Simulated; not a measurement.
## Simulated STM of W(100)-(2x1)-Ag surface alloy: cost of one run

Plane-wave DFT, LDA, built-in PAW; Tersoff-Hamann images. The cell holds 10 atoms.

Contents of input.yaml:

```yaml
crystal:
  lattice:
    - [6.32, 0.0, 0.0]
    - [0.0, 3.16, 0.0]
    - [0.0, 0.0, 23.62]
  atoms:
    - { symbol: W, position: [0.0, 0.0, 0.3598645216] }
    - { symbol: W, position: [0.5, 0.0, 0.3598645216] }
    - { symbol: W, position: [0.25, 0.5, 0.4267569856] }
    - { symbol: W, position: [0.75, 0.5, 0.4267569856] }
    - { symbol: W, position: [0.0, 0.0, 0.4902911685] }
    - { symbol: W, position: [0.5, 0.0, 0.4924397861] }
    - { symbol: W, position: [0.2439177849, 0.5, 0.558190765] }
    - { symbol: W, position: [0.7560822151, 0.5, 0.558190765] }
    - { symbol: W, position: [0.0, 0.0, 0.6142168205] }
    - { symbol: Ag, position: [0.5, 0.0, 0.6276882921] }
kpoints:
  mp_grid: { grid: [10, 20, 1] }
hamiltonian:
  xc: lda
scf:
  occupations: { method: tetrahedron_uncorrected }
  convergence: { dr2_threshold: 1.0e-09 }
  n_extra_bands: 22
efield:
  axis: 3
  dipole_correction: true
  ramp_position: 0.97
  ramp_width: 0.06
output:
  band_densities: [{ e_range: [-0.5, 0] }, { e_range: [0, 0.5] }]
  write_potential: true
  write_density: true
  volumetric_format: npy
```

Launch:

```
> dft run input.yaml --threads 4 --pin off --max-ram 6144MiB --backend cpu --events-out ev --progress --plain --runs-dir out
```

The cutoff in use is 420 eV. For reference, a run of the same kind (10 atoms, 6 k-points, 95 bands and 9,217 plane waves; 13 SCF cycles) took 7.7 s and 1.3 GiB on the same hardware.

What time and memory should one allow on 4 threads of Intel Xeon at 2.60GHz (Ice Lake), shared host?

A cutoff of 420 eV is a sphere of radius 10.5 Å⁻¹, so a cell of 472 Å³ holds about V·G³/6π² = 9,219 plane waves. At two electrons a band, the 145 electrons need 73 bands, and 22 more are carried. Symmetry cuts the 10×20×1 mesh from 200 to 66 points. The run has 66 k-points, 95 bands and 9,217 plane waves. Taking the work of a cycle as k-points × spins × bands × plane waves, that is 11 times the reference, or 85 s at the reference's 13 cycles. The run needed 23 SCF cycles, which makes it about 2.5 min. One copy of the wavefunctions takes 0.86 GiB at 16 bytes a coefficient, against 0.078 GiB in the reference; grids, projectors and work arrays come on top. Measured: about 93 s, with a peak of 3.3 GiB. The run was quicker than this simple count says.

[Logs are printed without paths, hosts, clocks, repeated set-up lines and the standing remarks that a program may print on its own settings, such as how far it seeks lower states.]

[Hosts, paths, dates, database ids (printed as entryN), source tags and the programs' standing remarks are cut or masked in the printed files.]
